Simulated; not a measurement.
Computed results, one entry a study.

```
! title: VSi2As4 monolayer in a perpendicular field
! method: plane-wave DFT, PBE-D3(BJ), built-in PAW (and 1 further level or step)
! program: unnamed code
! settings of one run: cutoff 420 eV, 18×18×1 k-mesh, smearing width 0.02585 eV, collinear spin, 1 layers, stack VSi2As4 monolayer, starting moments 0 0.01 -0.04 0.85 -0.04 0.01 0 μB
! cost: 4 runs, 8.6 min in all on 4 threads of Arm Neoverse V1, shared host (the runs of this entry)
! notes: The run is spin-polarised, with a total moment of 0.98 μB a cell (absolute 1.27). The program’s warnings: xc potential rough in thin density. Spin-orbit coupling is left out. The outer anions sit over the metal atoms, one of several polytypes of such layers and not the lowest for every compound.
! gap without field: none
! work function, upper face: 5.00 eV
! equivalent conductor thickness, atoms held: 11.9 Å
CELL_PARAMETERS angstrom
3.58322 0.00000 0.00000
-1.79161 3.10316 0.00000
0.00000 0.00000 27.80917
ATOMIC_POSITIONS crystal
As 0.00000 0.00000 0.32363
Si 0.33333 0.66667 0.36403
As 0.33333 0.66667 0.44840
V 0.00000 0.00000 0.50000
As 0.33333 0.66667 0.55160
Si 0.33333 0.66667 0.63597
As 0.00000 0.00000 0.67637
```

[Logs are printed without paths, hosts, clocks, repeated set-up lines and the standing remarks that a program may print on its own settings, such as how far it seeks lower states.]

[Hosts, paths, dates, database ids (printed as entryN), source tags and the programs' standing remarks are cut or masked in the printed files.]

[Maps of the electrostatic potential energy from the program leave out the sawtooth potential of an applied field or a dipole correction, so their vacuum need not be flat; planar profiles and work functions include it.]
